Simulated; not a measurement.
# Scatterers in a linear C chain, part 2 of 5

Which defect blocks the current most, and in which spin?

DFT LDA, plane waves, PAW; relaxation of a chain's period (the session's first sound run).

So far. Step 2 (Relaxation of atoms and period): The cell's length comes to 1.275 Å with no moment. Step 3 (The wire at its relaxed period): At the computed energy nearest the Fermi level there are 2 channels a spin, and the thermal average gives 2.00 G₀.

## Step 4: Relaxing the junction, 18 atoms, defect HH set into the chain

This step: DFT LDA, plane waves, PAW; relaxation of a junction in a chain, ends held.

System of this step: linear C chain, HH set into the chain. The cell holds 18 atoms: 16 C and 2 H. Cell: a = 7.500 Å, b = 7.500 Å, c = 21.876 Å, α = 90.0°, β = 90.0°, γ = 90.0°. Regions: held atoms, 7 atoms (7 C); free atoms, 11 atoms (9 C and 2 H). Vacuum lies along a and b. The structure's axis is c.

11 atoms at the defect are free to relax, while 7 stay where the perfect chain has them, so that the ends still repeat as a lead.

File input.yaml:

```yaml
crystal:
  lattice:
    - [7.5, 0.0, 0.0]
    - [0.0, 7.5, 0.0]
    - [0.0, 0.0, 21.8761574274]
  atoms:
    - { symbol: C, position: [0.5, 0.5, 0.0] }
    - { symbol: C, position: [0.5, 0.5, 0.058301936] }
    - { symbol: C, position: [0.5, 0.5, 0.116603873] }
    - { symbol: C, position: [0.5, 0.5, 0.174905809] }
    - { symbol: C, position: [0.5, 0.5, 0.233207746] }
    - { symbol: C, position: [0.5, 0.5, 0.291509682] }
    - { symbol: C, position: [0.5, 0.5, 0.349811618] }
    - { symbol: C, position: [0.5, 0.5, 0.408113555] }
    - { symbol: C, position: [0.5, 0.5, 0.466415491] }
    - { symbol: C, position: [0.5, 0.5, 0.591886445] }
    - { symbol: C, position: [0.5, 0.5, 0.650188382] }
    - { symbol: C, position: [0.5, 0.5, 0.708490318] }
    - { symbol: C, position: [0.5, 0.5, 0.766792254] }
    - { symbol: C, position: [0.5, 0.5, 0.825094191] }
    - { symbol: C, position: [0.5, 0.5, 0.883396127] }
    - { symbol: C, position: [0.5, 0.5, 0.941698064] }
    - { symbol: H, position: [0.5, 0.5, 0.512881604] }
    - { symbol: H, position: [0.5, 0.5, 0.551736691] }
kpoints:
  mp_grid: { grid: [1, 1, 3] }
scf:
  occupations: { method: fermi_dirac, width: 0.05 }
hamiltonian:
  xc: lda
relax:
  constraints: [{ sites: [0, 1, 2, 3, 13, 14, 15] }]
  f_tol: 0.03
  max_steps: 40
```

Started as:

```
$ dft run input.yaml --threads 4 --pin off --max-ram 8192MiB --backend cpu --events-out ev --progress --plain --runs-dir out
```

Numbers of over 12 decimals in the logs are rounded to 6 here.

What it wrote:

```text
[...]
Crystal: 18 atoms, lattice volume = 1230.534 Å³
Basis set: ecut = 420 eV, 24089 PW (Γ)
Bands: 51, of which v1, the nominal top of the filled ones, is band 33 counted from 1 (32 counted from 0)
Symmetry: 8 space group operations
[...]
k-points: 2 of 3 (time reversal used)
[...]
SCF iter   1: F=—  HF=-3894.934261 eV  |F-HF|=—  |Δ(HF+E_count)|=         —  Δρ=5.59e-3  dr2=4.72e-1  ethr=1.77e-3  ⟨swp⟩=12.5  Hψ=690  notcnv=0  defer=7
[...]
SCF iter   9: F=-3894.887522 eV  HF=-3894.887516 eV  |F-HF|=6.53e-6  |Δ(HF+E_count)|=   8.86e-5  Δρ=2.70e-5  dr2=5.95e-6  ethr=3.41e-8  ⟨swp⟩=4.0  Hψ=308  notcnv=0
SCF 1 converged in 9 iterations: F = -3894.887522 eV  dr2 = 5.95e-6
[...]
relax step   1: F+E_penalty+E_count = -3894.88752226 eV  Δ(F+E_penalty+E_count) = +0.000e0 eV  max|allowed force component| = 1.806e1 eV/Å  Δτ_max = 0.0000 Å  (9 SCF iters, dr2 threshold 2.25e-5 eV, accepted)
[...]
SCF iter   9: F=-3896.929685 eV  HF=-3896.929691 eV  |F-HF|=6.00e-6  |Δ(HF+E_count)|=   7.11e-6  Δρ=4.31e-5  dr2=1.63e-5  ethr=1.52e-7  ⟨swp⟩=2.0  Hψ=314  notcnv=0
SCF 2 converged in 9 iterations: F = -3896.929685 eV  dr2 = 1.63e-5
[...]
relax step   2: F+E_penalty+E_count = -3896.92968484 eV  Δ(F+E_penalty+E_count) = -2.042e0 eV  max|allowed force component| = 1.773e0 eV/Å  Δτ_max = 0.1703 Å  (9 SCF iters, dr2 threshold 1.00e-4 eV, accepted)
SCF iter   1: F=—  HF=-3897.027595 eV  |F-HF|=—  |Δ(HF+E_count)|=         —  Δρ=2.97e-3  dr2=7.97e-2  ethr=1.55e-3  ⟨swp⟩=3.0  Hψ=202  notcnv=0  defer=21
[...]
SCF iter   7: F=-3896.998508 eV  HF=-3896.998520 eV  |F-HF|=1.22e-5  |Δ(HF+E_count)|=   9.13e-5  Δρ=5.59e-5  dr2=2.59e-5  ethr=1.52e-7  ⟨swp⟩=3.0  Hψ=314  notcnv=0
SCF 3 converged in 7 iterations: F = -3896.998508 eV  dr2 = 2.59e-5
[...]
relax step   3: F+E_penalty+E_count = -3896.99850753 eV  Δ(F+E_penalty+E_count) = -6.882e-2 eV  max|allowed force component| = 4.124e-1 eV/Å  Δτ_max = 0.0486 Å  (7 SCF iters, dr2 threshold 1.00e-4 eV, accepted)
[...]
relax step   4: F+E_penalty+E_count = -3897.00005633 eV  Δ(F+E_penalty+E_count) = -1.549e-3 eV  max|allowed force component| = 5.347e-2 eV/Å  Δτ_max = 0.0069 Å  (7 SCF iters, dr2 threshold 1.06e-5 eV, accepted)
SCF iter   1: F=—  HF=-3897.000490 eV  |F-HF|=—  |Δ(HF+E_count)|=         —  Δρ=4.63e-5  dr2=2.67e-5  ethr=2.18e-7  ⟨swp⟩=2.0  Hψ=155  notcnv=0  defer=21
[...]
SCF iter   6: F=-3897.000084 eV  HF=-3897.000084 eV  |F-HF|=4.70e-8  |Δ(HF+E_count)|=   5.69e-8  Δρ=2.26e-6  dr2=6.42e-8  ethr=1.52e-10  ⟨swp⟩=4.0  Hψ=330  notcnv=0
SCF 5 converged in 6 iterations: F = -3897.000084 eV  dr2 = 6.42e-8
relax step   5: F+E_penalty+E_count = -3897.00008361 eV  Δ(F+E_penalty+E_count) = -2.727e-5 eV  max|allowed force component| = 6.530e-3 eV/Å  Δτ_max = 0.0007 Å  (6 SCF iters, accepted)
SCF converged after 6 iterations
Free energy (F): -3897.000084 eV
[...]
Internal energy: -3897.000076 eV  (E = F + TS)
E sigma→0 (E₀):  -3897.000080 eV
Entropy (-TS):   -0.000008 eV (-0.000 meV/atom)
Fermi energy:    -3.925682 eV
[...]
--- Forces (eV/Å), atoms counted from 1 ---
  atom   1  C     -0.00000000     0.00000000    -2.85263717
  atom   2  C     -0.00000000     0.00000000     2.99949417
  atom   3  C     -0.00000000     0.00000000    -3.47468428
  atom   4  C     -0.00000000     0.00000000    -1.03068132
  atom   5  C      0.00000000     0.00000000     0.00098281
  atom   6  C     -0.00000000     0.00000000    -0.00227552
  atom   7  C     -0.00000000     0.00000000     0.00089236
  atom   8  C      0.00000000     0.00000000    -0.00220788
  atom   9  C      0.00000000     0.00000000     0.00647945
  atom  10  C      0.00000000     0.00000000    -0.00571574
  atom  11  C     -0.00000000     0.00000000     0.00363379
  atom  12  C      0.00000000     0.00000000    -0.00235684
  atom  13  C     -0.00000000     0.00000000     0.00200314
  atom  14  C      0.00000000     0.00000000     4.63041029
  atom  15  C      0.00000000     0.00000000    -3.18594762
  atom  16  C      0.00000000     0.00000000     2.91357420
  atom  17  H     -0.00000000     0.00000000    -0.00653044
  atom  18  H      0.00000000     0.00000000     0.00583685
  max |Σ_I F_I| component: 2.70e-4 eV/Å
--- Relaxed structure (5 steps of the walk, 5 accepted, 0 SCFs on fresh bases) ---
  F+E_penalty+E_count = -3897.00008361 eV   max|allowed force component| = 6.530e-3 eV/Å
  atoms:
    - { symbol: C, position: [0.5, 0.5, 0.0] }
    - { symbol: C, position: [0.5, 0.5, 0.058301936] }
    - { symbol: C, position: [0.5, 0.5, 0.116604] }
    - { symbol: C, position: [0.5, 0.5, 0.174906] }
    - { symbol: C, position: [0.5, 0.5, 0.230561] }
    - { symbol: C, position: [0.5, 0.5, 0.288672] }
    - { symbol: C, position: [0.5, 0.5, 0.343969] }
    - { symbol: C, position: [0.5, 0.5, 0.402755] }
    - { symbol: C, position: [0.5, 0.5, 0.457288] }
    - { symbol: C, position: [0.5, 0.5, 0.598525] }
    - { symbol: C, position: [0.5, 0.5, 0.653098] }
    - { symbol: C, position: [0.5, 0.5, 0.711809] }
    - { symbol: C, position: [0.5, 0.5, 0.767229] }
    - { symbol: C, position: [0.5, 0.5, 0.825094191] }
    - { symbol: C, position: [0.5, 0.5, 0.883396] }
    - { symbol: C, position: [0.5, 0.5, 0.941698] }
    - { symbol: H, position: [0.5, 0.5, 0.503865] }
    - { symbol: H, position: [0.5, 0.5, 0.551950] }
```

It took 7.6 s on 4 threads of AMD EPYC 9R14 (Zen 4), shared host; peak memory 0.96 GiB; 28 s of CPU time.

The steps of the relaxation:

```csv
step,energy less that of the first step (eV),largest force component (eV/Å)
1,0.0000,18.0565
2,-2.0422,1.7732
3,-2.1110,0.4124
4,-2.1125,0.0535
5,-2.1126,0.0065
```

Forces are held to the 8 operations that the run works with; a distortion that breaks them can't arise in this run.

The atoms that moved most (Å):

```csv
atom,dx,dy,dz,length
C9,0.000,0.000,-0.200,0.200
H17,0.000,0.000,-0.197,0.197
C10,0.000,0.000,0.145,0.145
C7,0.000,0.000,-0.128,0.128
C8,0.000,0.000,-0.117,0.117
C12,0.000,0.000,0.073,0.073
C11,0.000,0.000,0.064,0.064
C6,0.000,0.000,-0.062,0.062
```

The relaxed structure:

```cif
data_structure
_symmetry_space_group_name_H-M 'P 1'
_symmetry_Int_Tables_number 1
_cell_length_a 7.5000
_cell_length_b 7.5000
_cell_length_c 21.8762
_cell_angle_alpha 90.000
_cell_angle_beta 90.000
_cell_angle_gamma 90.000
_cell_volume 1230.53
loop_
_atom_site_label
_atom_site_type_symbol
_atom_site_fract_x
_atom_site_fract_y
_atom_site_fract_z
_atom_site_occupancy
C1 C 0.50000 0.50000 0.00000 1
C2 C 0.50000 0.50000 0.05830 1
C3 C 0.50000 0.50000 0.11660 1
C4 C 0.50000 0.50000 0.17491 1
C5 C 0.50000 0.50000 0.23056 1
C6 C 0.50000 0.50000 0.28867 1
C7 C 0.50000 0.50000 0.34397 1
C8 C 0.50000 0.50000 0.40275 1
C9 C 0.50000 0.50000 0.45729 1
C10 C 0.50000 0.50000 0.59853 1
C11 C 0.50000 0.50000 0.65310 1
C12 C 0.50000 0.50000 0.71181 1
C13 C 0.50000 0.50000 0.76723 1
C14 C 0.50000 0.50000 0.82509 1
C15 C 0.50000 0.50000 0.88340 1
C16 C 0.50000 0.50000 0.94170 1
H17 H 0.50000 0.50000 0.50387 1
H18 H 0.50000 0.50000 0.55195 1
```

The largest force component on a free atom ends at 0.007 eV/Å, under the limit of 0.03. The first H ends nearest to C at 1.02 Å.

## Step 5: The open system, 18 atoms, defect HH set into the chain

This step: DFT LDA, plane waves, PAW; transmission of a junction in a chain.

The cell is now read as a scatterer between two semi-infinite leads, named by two sites one period apart. The scattering states in its self-consistent potential are matched to the leads' states at each energy. One point across is taken, as for a wire in vacuum.

File input.yaml:

```yaml
crystal:
  lattice:
    - [7.5, 0.0, 0.0]
    - [0.0, 7.5, 0.0]
    - [0.0, 0.0, 21.8761574274]
  atoms:
    - { symbol: C, position: [0.5, 0.5, 0.0] }
    - { symbol: C, position: [0.5, 0.5, 0.058301936] }
    - { symbol: C, position: [0.5, 0.5, 0.116603873] }
    - { symbol: C, position: [0.5, 0.5, 0.174905809] }
    - { symbol: C, position: [0.5, 0.5, 0.2305612149] }
    - { symbol: C, position: [0.5, 0.5, 0.2886715556] }
    - { symbol: C, position: [0.5, 0.5, 0.3439693885] }
    - { symbol: C, position: [0.5, 0.5, 0.4027546633] }
    - { symbol: C, position: [0.5, 0.5, 0.4572880861] }
    - { symbol: C, position: [0.5, 0.5, 0.5985254076] }
    - { symbol: C, position: [0.5, 0.5, 0.6530980208] }
    - { symbol: C, position: [0.5, 0.5, 0.7118094011] }
    - { symbol: C, position: [0.5, 0.5, 0.7672288012] }
    - { symbol: C, position: [0.5, 0.5, 0.825094191] }
    - { symbol: C, position: [0.5, 0.5, 0.883396127] }
    - { symbol: C, position: [0.5, 0.5, 0.941698064] }
    - { symbol: H, position: [0.5, 0.5, 0.503865471] }
    - { symbol: H, position: [0.5, 0.5, 0.5519496981] }
kpoints:
  mp_grid: { grid: [1, 1, 6] }
scf:
  occupations: { method: fermi_dirac, width: 0.05 }
hamiltonian:
  xc: lda
output:
  transmission:
    e_range: [-2, 2]
    de: 0.035
    kmesh: [1, 1]
    reduced_basis: true
    leads: [[15, 0]]
  dos: { projected: true, e_range: [-4, 3] }
  write_potential: true
  write_density: true
  volumetric_format: npy
  elf: true
```

What it wrote:

```text
[...]
Crystal: 18 atoms, lattice volume = 1230.534 Å³
Basis set: ecut = 420 eV, 24089 PW (Γ)
Bands: 51, of which v1, the nominal top of the filled ones, is band 33 counted from 1 (32 counted from 0)
Symmetry: 8 space group operations
[...]
k-points: 4 of 6 (time reversal used)
[...]
SCF iter   1: F=—  HF=-3897.026740 eV  |F-HF|=—  |Δ(HF+E_count)|=         —  Δρ=5.37e-3  dr2=3.06e-1  ethr=1.77e-3  ⟨swp⟩=13.2  Hψ=1432  notcnv=0  defer=18
[...]
SCF iter  12: F=-3897.000469 eV  HF=-3897.000469 eV  |F-HF|=1.07e-8  |Δ(HF+E_count)|=   1.15e-7  Δρ=2.03e-6  dr2=7.63e-8  ethr=1.52e-10  ⟨swp⟩=25.2  Hψ=1254  notcnv=0
SCF 1 converged in 12 iterations: F = -3897.000469 eV  dr2 = 7.63e-8
[...]
transmission: 28 of 168 steps passed
transmission: 56 of 168 steps passed
[...]
transmission: 168 of 168 steps passed
WARN: The output density's exchange-correlation potential varies sharply where the density is thin. Do not read a vacuum level from v_tot or v_xc, or from such a field of the output density. On a cell that repeats whose density bears no net charge and no dipole along the vacuum's axis use v_es (v_loc + v_h of the components); under efield.dipole_correction with no amplitude use v_es + v_field, which holds any externa [...]
SCF converged after 12 iterations
Free energy (F): -3897.000469 eV
[...]
Internal energy: -3897.000461 eV  (E = F + TS)
E sigma→0 (E₀):  -3897.000465 eV
Entropy (-TS):   -0.000007 eV (-0.000 meV/atom)
Fermi energy:    -3.924779 eV
[...]
--- Band table (eV) ---
  k-point 0: bands = [... 29 lower, -5.8443, -5.8443, -4.5646, -4.5646, -3.2950, -3.2950, -1.6250, -1.6250, ... 14 higher]
  k-point 1: bands = [... 29 lower, -5.8245, -5.8245, -4.5891, -4.5891, -3.2608, -3.2608, -1.6902, -1.6902, ... 14 higher]
  k-point 2: bands = [... 29 lower, -5.7849, -5.7849, -4.6373, -4.6373, -3.1908, -3.1908, -1.8091, -1.8091, ... 14 higher]
  k-point 3: bands = [... 29 lower, -5.7651, -5.7651, -4.6613, -4.6613, -3.1544, -3.1544, -1.8655, -1.8655, ... 14 higher]
--- Transmission ---
  basis      : 497 plane waves across, 28 finite elements along
  points     : 1, standing for a mesh of 1 x 1
[...]
crystal 0  : C1, at the sites [15, 0], period 1.2754 Å, over 10.20 Å; its Hamiltonian steps by up to 4.7 meV
[...]
filled         : 46.5 meV under the level at which it is neutral
    channels       : 2.000000e0 a spin
[...]
junction   : crystal 0 to crystal 0, -0.11 to 20.49 Å
    transmission   : 3.286475e-2 a spin
    error estimate : 4.966767e-6 a spin from the reduction of the transverse basis, at the most 1.186977e-5 at 1.955000 eV
    conductance    : 4.5361e12 S/m² at 300 K (4.5372e12 on every other energy)
    error estimate : 0.0 % from the energy spacing and 0.0 % from band edges of the leads and from resonances (wavevectors taken as independent; lower de), 0.0 % from the reduction of the transverse basis, 0.3 % from the steps of its leads' Hamiltonians or their offsets (lay more layers), 1.6 % from the distance to neutral
    resistance     : 2.1682e-1 Ω µm² beyond half of each lead's own
```

Run time: 15 s. Hardware: 4 threads; peak memory 1.4 GiB; 48 s of CPU time.

This step gave:

| Property | Result |
| --- | --- |
| transmission at the energy nearest the Fermi level, one spin | 0.03286 |
| step of the lead's Hamiltonian | 4.7 meV |
| conductance of the junction | 0.03293 G₀ |

Table of transmission, one spin by energy, zero at the Fermi level:

```csv
energy (eV),"transmission, one spin"
-2.00,0.0290
-1.90,0.0282
-1.79,0.0275
-1.69,0.0268
-1.58,0.0262
-1.48,0.0258
-1.37,0.0256
-1.23,0.0255
-1.12,0.0256
-1.02,0.0258
-0.92,0.0261
-0.81,0.0266
-0.70,0.0271
-0.60,0.0277
-0.49,0.0285
-0.39,0.0293
-0.28,0.0301
-0.18,0.0311
-0.07,0.0321
-0.01,0.0329
0.07,0.0337
0.17,0.0350
0.28,0.0364
0.38,0.0380
0.48,0.0398
0.59,0.0419
0.69,0.0442
0.80,0.0468
0.91,0.0498
1.01,0.0533
1.11,0.0572
1.22,0.0616
1.36,0.0686
1.47,0.0746
1.57,0.0814
1.68,0.0891
1.78,0.0978
1.89,0.107
1.99,0.118
```

The open channels of the lead, one spin stays at 2 for energy from -2 to 1.99 eV.

Projected DOS an atom over height of the atomic layer and energy from the Fermi level.  broadened by a Gaussian of 0.15 eV, since few k-points sample the long cell.

Ten even steps from '0' (0.00 states/eV) to '9' (1.17 states/eV), each cell a mean:
```
000000000000000000
000000000000000000
324140404004050513
436160606007071725
001010101001010101
000000000000000000
000000000000000000
101010101001010101
437270706007081826
224140403004040413
000000000000000000
000000000000000000
220302113002012030
560907529007246091
220302103002012030
000000000000000000
115014034004305115
128127057007507218
001001011001101001
230120022002301310
780372075007903940
230120022002301310
```
Columns: height of the atomic layer (Å) from 0 to 20.6 (not evenly spaced); rows upwards: energy from the Fermi level (eV) from -3.98 to 1.47.

Valence density in the ca plane at fractional y = 0.500, with atoms of C and H within 0.2 Å of it. It is the smooth field of the valence electrons, not physical close to the nuclei.

Ten even steps from '0' (0.0 e/Å³) to '9' (2.7 e/Å³), each cell a mean:
```
00000000000000000000000000000000000000000000
00000000000000000000000000000000000000000000
00000000000000000000000000000000000000000000
00000000000000000000000000000000000000000000
00000000000000000000000000000000000000000000
00000000000000000000000000000000000000000000
00000000000000000000000000000000000000000000
11111111111111111111111000001111111111111111
44444554444555444455543211234455444445544444
78877997887898788789877742577799778879978877
66666776666677666678765421356677666667766766
22223332222333222233322100012233322233322222
00000000000000000000000000000000000000000000
00000000000000000000000000000000000000000000
00000000000000000000000000000000000000000000
00000000000000000000000000000000000000000000
00000000000000000000000000000000000000000000
00000000000000000000000000000000000000000000
00000000000000000000000000000000000000000000
00000000000000000000000000000000000000000000
```
Columns run along c (16.0 Å, from fractional 0.11 to 0.85 of the cell), rows up along a (7.5 Å). Atoms in or near the plane, at fractional coordinates: C at (0.12, 0.50), C at (0.17, 0.50), C at (0.23, 0.50), C at (0.29, 0.50), C at (0.34, 0.50), C at (0.40, 0.50), C at (0.46, 0.50), C at (0.60, 0.50), C at (0.65, 0.50), C at (0.71, 0.50), C at (0.77, 0.50), C at (0.83, 0.50), H at (0.50, 0.50), H at (0.55, 0.50).

Electrostatic potential energy in the ca plane at fractional y = 0.500, with atoms of C and H within 0.2 Å of it. With pseudopotentials it is smooth inside the atoms' cores, unlike the true potential.

Values in eV, 11 rows by 16 columns, each cell a mean:
```
  1   1   1   1   1   1   1   1   1   1   1   1   1   1   1   1
  1   1   1   1   1   1   1   1   1   1   1   1   1   1   1   1
  1   1   1   1   1   1   1   1   1   1   1   1   1   1   1   1
  0   0   0   0   0  -1   0   0   0   0   0   0   0   0   0   0
-25 -26 -25 -22 -23 -24 -26 -25 -12  -9 -24 -23 -21 -24 -26 -26
-55 -60 -56 -51 -54 -54 -59 -58 -39 -30 -54 -54 -50 -55 -59 -58
-12 -12 -12 -11 -11 -12 -12 -12  -5  -4 -11 -11 -10 -11 -12 -12
  1   1   1   0   1   0   1   1   0   0   0   1   0   1   1   1
  1   1   1   1   1   1   1   1   1   1   1   1   1   1   1   1
  1   1   1   1   1   1   1   1   1   1   1   1   1   1   1   1
  1   1   1   1   1   1   1   1   1   1   1   1   1   1   1   1
```
Columns run along c (16.0 Å, from fractional 0.11 to 0.85 of the cell; values clipped at the 3rd and 97th percentile), rows up along a (7.5 Å). Atoms in or near the plane, at fractional coordinates: C at (0.12, 0.50), C at (0.17, 0.50), C at (0.23, 0.50), C at (0.29, 0.50), C at (0.34, 0.50), C at (0.40, 0.50), C at (0.46, 0.50), C at (0.60, 0.50), C at (0.65, 0.50), C at (0.71, 0.50), C at (0.77, 0.50), C at (0.83, 0.50), H at (0.50, 0.50), H at (0.55, 0.50).

ELF in the ca plane at fractional y = 0.500, with atoms of C and H within 0.2 Å of it. It is the smooth field of the valence electrons, not physical close to the nuclei.

Values in units of 1e-1, 11 rows by 16 columns, each cell a mean:
```
0.0 0.0 0.0 0.0 0.0 0.0 0.0 0.0 0.0 0.0 0.0 0.0 0.0 0.0 0.0 0.0
0.0 0.0 0.1 0.0 0.1 0.0 0.1 0.2 0.1 0.0 0.2 0.1 0.0 0.1 0.0 0.0
0.7 0.7 0.9 0.5 1.1 0.6 0.9 1.9 0.6 0.2 1.6 1.5 0.4 1.0 0.7 0.7
4.0 4.2 4.6 3.6 5.0 3.7 4.3 5.6 2.8 1.2 4.8 5.4 3.4 4.8 4.0 4.1
6.6 6.6 6.8 7.0 7.4 6.7 6.6 6.9 7.6 5.5 6.8 7.3 7.0 7.0 6.5 6.6
4.9 4.5 5.0 6.3 5.9 5.3 4.6 4.8 9.1 7.7 5.3 5.6 6.5 5.3 4.6 4.6
6.6 6.6 6.9 6.6 7.3 6.5 6.7 7.2 6.2 4.1 6.9 7.4 6.5 7.1 6.6 6.6
2.7 2.9 3.2 2.3 3.6 2.4 3.1 4.5 1.8 0.7 3.8 4.1 2.1 3.4 2.7 2.8
0.3 0.3 0.4 0.2 0.5 0.3 0.5 1.2 0.3 0.1 1.0 0.8 0.2 0.5 0.3 0.3
0.0 0.0 0.0 0.0 0.0 0.0 0.0 0.1 0.0 0.0 0.1 0.1 0.0 0.0 0.0 0.0
0.0 0.0 0.0 0.0 0.0 0.0 0.0 0.0 0.0 0.0 0.0 0.0 0.0 0.0 0.0 0.0
```
Columns run along c (16.0 Å, from fractional 0.11 to 0.85 of the cell), rows up along a (7.5 Å). Atoms in or near the plane, at fractional coordinates: C at (0.12, 0.50), C at (0.17, 0.50), C at (0.23, 0.50), C at (0.29, 0.50), C at (0.34, 0.50), C at (0.40, 0.50), C at (0.46, 0.50), C at (0.60, 0.50), C at (0.65, 0.50), C at (0.71, 0.50), C at (0.77, 0.50), C at (0.83, 0.50), H at (0.50, 0.50), H at (0.55, 0.50).

By hand: the program gives 4.5361 × 10^12 S/m² over the cell's cross-section of 56.25 Å² = 5.625 × 10^-19 m², so one cell conducts 2.552 × 10^-6 S. Divided by G0 = 2e²/h = 7.748 × 10^-5 S this is 0.0329 G0, a resistance of 392 kΩ.

The conductance is 0.0329 G₀, with 2 channels a spin open in the lead. The lead's Hamiltonian steps by 4.7 meV, which the program lets pass, though it counts in the error estimate.

[end of part 2 of 5]

[Logs are printed without paths, hosts, clocks, repeated set-up lines and the standing remarks that a program may print on its own settings, such as how far it seeks lower states.]

[Hosts, paths, dates, database ids (printed as entryN), source tags and the programs' standing remarks are cut or masked in the printed files.]
